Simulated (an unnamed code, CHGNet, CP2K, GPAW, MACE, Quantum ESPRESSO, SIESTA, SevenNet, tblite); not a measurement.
# CP2K runs on random packing of Ge88H12 (at. %) (106 atoms)

How do the settings of CP2K change the result for random packing of Ge88H12 (at. %) (106 atoms)? A plane-wave run serves as the yardstick.

Calculated with CP2K 2026.2; the method is named at each step.

## Step 1: Starting point

The cell holds 106 atoms: 93 Ge and 13 H. Cell: a = 12.793 Å, b = 12.793 Å, c = 12.793 Å, α = 90.0°, β = 90.0°, γ = 90.0°. 106 atoms (93 Ge, 13 H) packed at random in a cube at 5.37 g/cm³ and pushed apart as soft spheres; a start for melting by ab initio MD, not an equilibrated structure. Then every atom was moved at random, 0.02 Å r.m.s. a Cartesian component (hydrogen 0.6 of that).

The yardstick, on the same geometry:

| Property | Result |
| --- | --- |
| method | Kohn-Sham DFT, PBE, PAW, plane waves (unnamed code); cutoff 420 eV, Γ point, fermi-dirac smearing of 0.05 eV; PAW set soft_2 |
| r.m.s. force component | 1.277 eV/Å |
| longest force | 5.402 eV/Å |
| pressure | 8.304 GPa |
| SCF cycles | 10 |
| time | 37 s on 8 threads of Arm Neoverse V2, shared host |
| CPU time | 4.7 min |

## Step 2: PBE, DZVP-MOLOPT-SR, 450/50 Ry, diagonalisation

Method: Kohn-Sham DFT, PBE, GTH-PBE pseudopotentials, Gaussian and plane waves, DZVP-MOLOPT-SR-GTH, diagonalisation.

The input, input.inp:

```
&GLOBAL
  PROJECT cell
  RUN_TYPE ENERGY_FORCE
  PRINT_LEVEL LOW
&END GLOBAL
&FORCE_EVAL
  METHOD QS
  STRESS_TENSOR ANALYTICAL
  &DFT
    BASIS_SET_FILE_NAME BASIS_MOLOPT
    POTENTIAL_FILE_NAME GTH_POTENTIALS
    &MGRID
      CUTOFF 450
      REL_CUTOFF 50
    &END MGRID
    &QS
      EPS_DEFAULT 1.0E-12
    &END QS
    &SCF
      SCF_GUESS ATOMIC
      EPS_SCF 1.0E-06
      MAX_SCF 200
      ADDED_MOS 45
      &DIAGONALIZATION
        ALGORITHM STANDARD
      &END DIAGONALIZATION
      &SMEAR ON
        METHOD FERMI_DIRAC
        ELECTRONIC_TEMPERATURE [K] 580
      &END SMEAR
      &MIXING
        METHOD BROYDEN_MIXING
        ALPHA 0.15
        NBROYDEN 8
      &END MIXING
      &PRINT
        &RESTART OFF
        &END RESTART
      &END PRINT
    &END SCF
    &XC
      &XC_FUNCTIONAL PBE
      &END XC_FUNCTIONAL
    &END XC
    &PRINT
      &MULLIKEN ON
      &END MULLIKEN
      &LOWDIN ON
      &END LOWDIN
      &MO ON
        EIGENVALUES T
        OCCUPATION_NUMBERS T
        MO_INDEX_RANGE 182 205
        &EACH
          QS_SCF 0
        &END EACH
        ADD_LAST NUMERIC
      &END MO
    &END PRINT
  &END DFT
  &SUBSYS
    &CELL
      A 12.79340 0.00000 0.00000
      B 0.00000 12.79340 0.00000
      C 0.00000 0.00000 12.79340
    &END CELL
    &TOPOLOGY
      COORD_FILE_NAME structure.xyz
      COORD_FILE_FORMAT XYZ
    &END TOPOLOGY
    &KIND Ge
      BASIS_SET DZVP-MOLOPT-SR-GTH-q4
      POTENTIAL GTH-PBE-q4
    &END KIND
    &KIND H
      BASIS_SET DZVP-MOLOPT-SR-GTH-q1
      POTENTIAL GTH-PBE-q1
    &END KIND
  &END SUBSYS
  &PRINT
    &FORCES ON
    &END FORCES
    &STRESS_TENSOR ON
    &END STRESS_TENSOR
  &END PRINT
&END FORCE_EVAL
```

The input, structure.xyz:

```xyz
106

Ge 5.60210 2.70478 3.93666
Ge 8.15579 6.54165 2.96871
Ge 12.47484 0.00026 1.50489
Ge 11.83530 6.11716 1.58497
Ge 5.19118 12.16563 5.13310
Ge 7.31680 4.84563 9.15445
Ge 4.60383 10.66765 11.63214
Ge 1.11968 0.26700 7.73080
Ge 4.92763 1.55197 8.48215
Ge 3.23686 0.61306 6.99326
Ge 1.04906 9.23236 10.64078
Ge 4.92968 3.48300 10.48202
Ge 12.18853 10.80492 11.42770
Ge 12.17433 10.07659 9.13167
Ge 2.99353 0.93277 11.98435
Ge 9.97297 6.11934 7.20588
Ge 0.95247 12.44785 5.49694
Ge 3.74744 5.17403 7.91451
Ge 8.08530 12.61800 6.14045
Ge 10.08990 1.30467 5.86283
Ge 3.66787 9.10417 6.34130
Ge 6.44429 6.63977 5.28060
Ge 8.88681 11.82123 12.46307
Ge 11.41517 12.75041 9.81574
Ge 5.98885 5.03625 0.69826
Ge 8.25469 1.31682 12.67698
Ge 3.61183 6.53947 3.50501
Ge 6.70656 12.05752 0.45314
Ge 9.64047 3.34535 9.98538
Ge 3.11686 1.29789 3.77955
Ge 9.65787 3.96224 1.83227
Ge 10.94603 2.08174 12.56824
Ge 4.49266 12.09744 8.88655
Ge 5.02256 4.55790 6.02825
Ge 8.85610 9.53991 2.63685
Ge 5.25105 0.53144 11.55602
Ge 6.61496 9.21790 10.72189
Ge 11.01691 4.16528 3.93256
Ge 9.95160 12.69361 1.49849
Ge 12.66930 3.82100 10.10717
Ge 6.81799 10.42150 4.78345
Ge 11.75151 10.11510 1.76421
Ge 11.67091 1.31503 3.42569
Ge 2.75237 9.40481 1.69487
Ge 11.67769 2.08238 8.89896
Ge 4.44148 11.22902 1.88344
Ge 8.38786 7.73988 0.40734
Ge 8.07353 2.36051 7.19872
Ge 1.78775 4.10067 8.58872
Ge 4.21543 6.54600 0.62393
Ge 0.49063 0.67984 11.99113
Ge 3.18070 10.77473 4.29039
Ge 8.38262 2.11002 3.98399
Ge 8.78049 4.22886 4.93122
Ge 1.66161 5.63690 6.19124
Ge 7.09484 9.85987 1.16689
[... 46 atom lines left out ...]
H 1.24019 2.59796 1.59048
H 11.99407 7.43271 10.95384
H 5.45152 11.06501 7.06324
H 3.39127 8.67802 11.42387
```

On the command line:

```sh
$ OMP_NUM_THREADS=2 cp2k.psmp -i input.inp > output.txt
```

Numbers of over 12 decimals in the logs are rounded to 6 here.

The program printed:

```text
CP2K| version string:                                       CP2K version 2026.2
 CP2K| Input file name                                                 input.inp
 GLOBAL| Basis set file name                                        BASIS_MOLOPT
 GLOBAL| Potential file name                                      GTH_POTENTIALS
 GLOBAL| Run type                                                   ENERGY_FORCE
 GLOBAL| Total number of message passing processes                             1
 GLOBAL| Number of threads for this process                                    2
 TOTAL NUMBERS AND MAXIMUM NUMBERS
  Total number of            - Atomic kinds:                                   2
                             - Atoms:                                        106
                             - Shell sets:                                   106
                             - Shells:                                       504
                             - Primitive Cartesian functions:                437
                             - Cartesian basis functions:                   1367
                             - Spherical basis functions:                   1274
  Maximum angular momentum of- Orbital basis functions:                        2
                             - Local part of the GTH pseudopotential:          2
                             - Non-local part of the GTH pseudopotential:      4
 SCF PARAMETERS         Density guess:                                    ATOMIC
                        max_scf:                                             200
                        eps_scf:                                        1.00E-06
                        added MOs                                        45    0
                        Mixing method:                            BROYDEN_MIXING
                                                charge density mixing in g-space
                        Smear method:                                FERMI_DIRAC
                        Electronic temperature [K]:                        580.0
                        Electronic temperature [a.u.]:                  1.84E-03
                        Accuracy threshold:                             1.00E-10
 Extrapolation method: initial_guess
 Number of electrons:                                                        385
 Number of occupied orbitals:                                                193
 Number of molecular orbitals:                                               238
 Number of orbital functions:                                               1274
 Number of independent orbital functions:                                   1274
 SCF WAVEFUNCTION OPTIMIZATION
  Step     Update method      Convergence         Total energy    Change
     1 NoMix/Diag. 0.15E+00     0.67623755      -374.9290770518 -3.75E+02
     2 Broy./Diag. 0.15E+00     0.16962566      -373.0412850384  1.89E+00
     3 Broy./Diag. 0.15E+00     0.20761105      -371.8868634603  1.15E+00
     4 Broy./Diag. 0.15E+00     0.09668550      -371.2427109421  6.44E-01
     5 Broy./Diag. 0.15E+00     0.01558524      -370.5928730597  6.50E-01
     6 Broy./Diag. 0.15E+00     0.02421436      -370.0113145087  5.82E-01
     7 Broy./Diag. 0.15E+00     0.00351332      -369.8937494525  1.18E-01
[...]
17 Broy./Diag. 0.15E+00     0.00000301      -369.7701531896 -1.35E-04
    18 Broy./Diag. 0.15E+00     0.00000366      -369.7702396700 -8.65E-05
    19 Broy./Diag. 0.15E+00     0.00000077      -369.7702772196 -3.75E-05
  *** SCF run converged in    19 steps ***
  Electronic density on regular grids:       -384.9999999999        0.0000000001
  Core density on regular grids:              384.9999999986       -0.0000000014
  Total charge density on r-space grids:       -0.0000000013
  Total charge density g-space grids:          -0.0000000013
  Overlap energy of the core charge distribution:               1.89529e-06
  Self energy of the core charge distribution:               -795.664032
  Core Hamiltonian energy:                                    191.825536
  Hartree energy:                                             346.339956
  Exchange-correlation energy:                               -112.256238
  Electronic entropic energy:                                  -0.015500
  Fermi energy:                                                 0.170817
  Total energy:                                              -369.770277
  Total energy (extrapolated to T->0):                       -369.762527
 MO| EIGENVALUES AND OCCUPATION NUMBERS
 MO|
 MO|  Index      Eigenvalue [a.u.]        Eigenvalue [eV]             Occupation
 MO|    182               0.152665               4.154236               1.999898
 MO|    183               0.154908               4.215263               1.999654
 MO|    184               0.157037               4.273187               1.998897
 MO|    185               0.158060               4.301034               1.998076
 MO|    186               0.159171               4.331276               1.996479
 MO|    187               0.160986               4.380640               1.990574
[...]
MO|    203               0.184438               5.018805               0.001203
 MO|    204               0.186071               5.063244               0.000495
 MO|    205               0.187893               5.112819               0.000183
 MO| Sum:                                                             385.000000
 MO| E(Fermi):            0.170817 a.u.          4.648172 eV
 !-----------------------------------------------------------------------------!
                     Mulliken Population Analysis
 #  Atom  Element  Kind  Atomic population                           Net charge
       1     Ge       1          3.936629                              0.063371
       2     Ge       1          3.949868                              0.050132
       3     Ge       1          4.001534                             -0.001534
       4     Ge       1          3.965147                              0.034853
       5     Ge       1          4.047844                             -0.047844
       6     Ge       1          4.064071                             -0.064071
[...]
# Total charge                            385.000000                  0.000000
 !-----------------------------------------------------------------------------!
 LOWDIN POPULATION ANALYSIS
 #  Atom  Element  Kind  Atomic population                           Net charge
[...]
104     H        2          1.199833                             -0.199833
     105     H        2          1.231438                             -0.231438
     106     H        2          1.205956                             -0.205956
 # Total charge                            385.000000                  0.000000
 ENERGY| Total FORCE_EVAL ( QS ) energy [hartree]           -369.770301
 FORCES| Atomic forces [hartree/bohr]
 FORCES|   Atom     x               y               z               |f|
 FORCES|      1  4.07881445E-03 -1.58870482E-02  1.91598455E-02   2.52217110E-02
 FORCES|      2  2.54839450E-03 -1.97530908E-03  1.51275186E-03   3.56154161E-03
 FORCES|      3 -2.72658514E-03  1.58009551E-02 -2.06105268E-02   2.61131818E-02
 FORCES|      4 -4.06049805E-02 -2.43897258E-02  6.05454077E-03   4.77522840E-02
 FORCES|      5 -5.29388482E-03  1.65348552E-02  2.16686719E-02   2.77661303E-02
 FORCES|      6 -3.56837342E-03 -3.42254581E-02 -4.40799635E-02   5.59210019E-02
[...]
FORCES|    104  4.63314644E-03 -9.54660001E-03  1.85490932E-02   2.13698965E-02
 FORCES|    105 -6.57295302E-03  1.05377728E-02 -1.43952809E-02   1.90124296E-02
 FORCES|    106  1.26568976E-03  1.31724521E-02 -4.18862457E-03   1.38802032E-02
 FORCES| Sum     3.29288739E-06  1.14301376E-06 -3.34237456E-07
 FORCES| Total atomic force                                       3.50161427E-06
 STRESS| Analytical stress tensor [bar]
 STRESS|                        x                   y                   z
 STRESS|      x        7.82905681144E+04  -9.32826418892E+03   7.62873246708E+03
 STRESS|      y       -9.32826418892E+03   9.16726369302E+04  -5.49257876465E+03
 STRESS|      z        7.62873246708E+03  -5.49257876465E+03   8.36276314546E+04
 STRESS| 1/3 Trace                                             8.45302788330E+04
```

Banners, paths, timers and routine set-up lines are dropped from the logs unmarked, and long logs keep their key lines alone; longer cuts are marked.

Against the reference:

```yaml
r_m_s_force_component: 1.306 eV/Å
r_m_s_difference_of_force_components: 101.7 meV/Å
longest_difference_of_force_vectors: 443.5 meV/Å
force_difference_over_r_m_s_force: 7.965 %
slope_of_forces_against_the_reference_s: 1.019
correlation_of_force_components: 0.9971
pressure: 8.453 GPa
pressure_difference: 0.1492 GPa
```

Length of the force difference by element (eV/Å):

| element | atoms | mean | most |
| --- | --- | --- | --- |
| Ge | 93 | 0.14 | 0.44 |
| H | 13 | 0.22 | 0.43 |

Local excerpt of 9 atoms (numbers count through the whole input) about Ge92, which bears the longest force; x, y, z are measured from there.

```csv
atom,x,y,z,distance (Å),Mulliken charge (e),Fx,Fy,Fz (eV/Å)
Ge92,0.00,0.00,0.00,0.00,0.08,-0.02,-4.67,-2.50
Ge25,1.06,2.01,0.27,2.29,0.01,2.43,2.39,0.05
Ge61,-0.32,1.23,1.94,2.32,-0.14,-2.02,0.90,4.42
Ge68,-1.80,1.49,-0.13,2.34,-0.10,-3.86,-1.67,-1.08
Ge12,0.00,0.45,-2.74,2.77,0.00,-0.36,0.32,-0.53
Ge65,2.51,0.26,1.26,2.82,-0.13,-0.30,-0.99,0.23
Ge36,0.32,-2.50,-1.66,3.02,-0.04,1.78,-0.04,-0.56
Ge15,-1.94,-2.10,-1.23,3.11,0.12,-0.51,1.74,2.37
Ge85,2.69,0.22,-1.91,3.30,-0.08,-0.41,0.05,0.36
```

Forces lie 8.0 % from the reference's.

## Step 3: PBE, TZV2P-MOLOPT (SR for Ge), 450/50 Ry, diagonalisation

Method: Kohn-Sham DFT, PBE, GTH-PBE pseudopotentials, Gaussian and plane waves, TZV2P-MOLOPT-GTH, diagonalisation.

input.inp, as its differences from that of step 2:

```diff
@@ -10,2 +10,3 @@
     BASIS_SET_FILE_NAME BASIS_MOLOPT
+    BASIS_SET_FILE_NAME BASIS_MOLOPT_UCL
     POTENTIAL_FILE_NAME GTH_POTENTIALS
@@ -71,3 +72,3 @@
     &KIND Ge
-      BASIS_SET DZVP-MOLOPT-SR-GTH-q4
+      BASIS_SET TZV2P-MOLOPT-SR-GTH-q4
       POTENTIAL GTH-PBE-q4
@@ -75,3 +76,3 @@
     &KIND H
-      BASIS_SET DZVP-MOLOPT-SR-GTH-q1
+      BASIS_SET TZV2P-MOLOPT-GTH-q1
       POTENTIAL GTH-PBE-q1
```

structure.xyz is that of step 2.

On the command line:

```sh
$ OMP_NUM_THREADS=1 mpirun -np 4 cp2k.psmp -i input.inp > output.txt
```

The program printed:

```text
CP2K| version string:                                       CP2K version 2026.2
 CP2K| Input file name                                                 input.inp
 GLOBAL| Basis set file name                                        BASIS_MOLOPT
 GLOBAL| Potential file name                                      GTH_POTENTIALS
 GLOBAL| Run type                                                   ENERGY_FORCE
 GLOBAL| Total number of message passing processes                             4
 GLOBAL| Number of threads for this process                                    1
[... lines left out ...]
                        Smear method:                                FERMI_DIRAC
[... lines left out ...]
 Number of electrons:                                                        385
[... lines left out ...]
  Step     Update method    Convergence         Total energy    Change
[... lines left out ...]
  *** SCF run converged in    18 steps ***
[... lines left out ...]
  Fermi energy:                                                 0.167372
  Total energy:                                              -370.221856
  Total energy (extrapolated to T->0):                       -370.213841
[... lines left out ...]
 MO| E(Fermi):            0.167372 a.u.          4.554427 eV
[... lines left out ...]
     105     H        2          1.126108                             -0.126108
     106     H        2          1.106773                             -0.106773
 # Total charge                            385.000000                  0.000000
 ENERGY| Total FORCE_EVAL ( QS ) energy [hartree]           -370.221870
 FORCES| Atomic forces [hartree/bohr]
 FORCES|   Atom     x               y               z               |f|
 FORCES|      1  4.54859220E-03 -1.61599719E-02  1.86041450E-02   2.50589025E-02
 FORCES|      2  1.74044748E-03 -1.77018412E-03  1.25307780E-03   2.78081161E-03
 FORCES|      3 -4.44913440E-03  1.28592995E-02 -2.26301917E-02   2.64060970E-02
[...]
FORCES|    105 -3.27639137E-03  6.66842490E-03 -1.37994486E-02   1.56725050E-02
 FORCES|    106  9.53163337E-04  8.69731011E-03 -3.12659783E-03   9.29125059E-03
 FORCES| Sum     3.44464175E-06  1.16949554E-06 -5.81833230E-07
 FORCES| Total atomic force                                       3.68399328E-06
 STRESS| Analytical stress tensor [bar]
 STRESS|                        x                   y                   z
 STRESS|      x        8.27505114018E+04  -8.36693188249E+03   7.33696482232E+03
 STRESS|      y       -8.36693188249E+03   9.64323082933E+04  -5.79076907655E+03
 STRESS|      z        7.33696482232E+03  -5.79076907655E+03   8.84462480772E+04
 STRESS| 1/3 Trace                                             8.92096892575E+04
```

Compared with the plane-wave run:

| Property | Result |
| --- | --- |
| r.m.s. force component | 1.303 eV/Å |
| r.m.s. difference of force components | 41.68 meV/Å |
| longest difference of force vectors | 179.8 meV/Å |
| force difference over r.m.s. force | 3.263 % |
| slope of forces against the reference's | 1.02 |
| correlation of force components | 0.9997 |
| pressure | 8.921 GPa |
| pressure difference | 0.6172 GPa |

Against the first run (8.0 %), the force difference from the reference is 3.3 %, with 2163 basis functions against 1274: the larger basis brings the forces nearer, though not the pressure.

The difference per atom is largest on Ge (0.071 eV/Å on average, against 0.0092 on H).

[end of part 1 of 2]

[Also dropped from logs without a mark: logging warnings of Python, and SIESTA's first energy breakdown and zero terms.]

[Logs are printed without paths, hosts, clocks, repeated set-up lines and the standing remarks that a program may print on its own settings, such as how far it seeks lower states.]

[Hosts, paths, dates, database ids (printed as entryN), source tags and the programs' standing remarks are cut or masked in the printed files.]

[This study's Quantum ESPRESSO runs used version 7.5.]
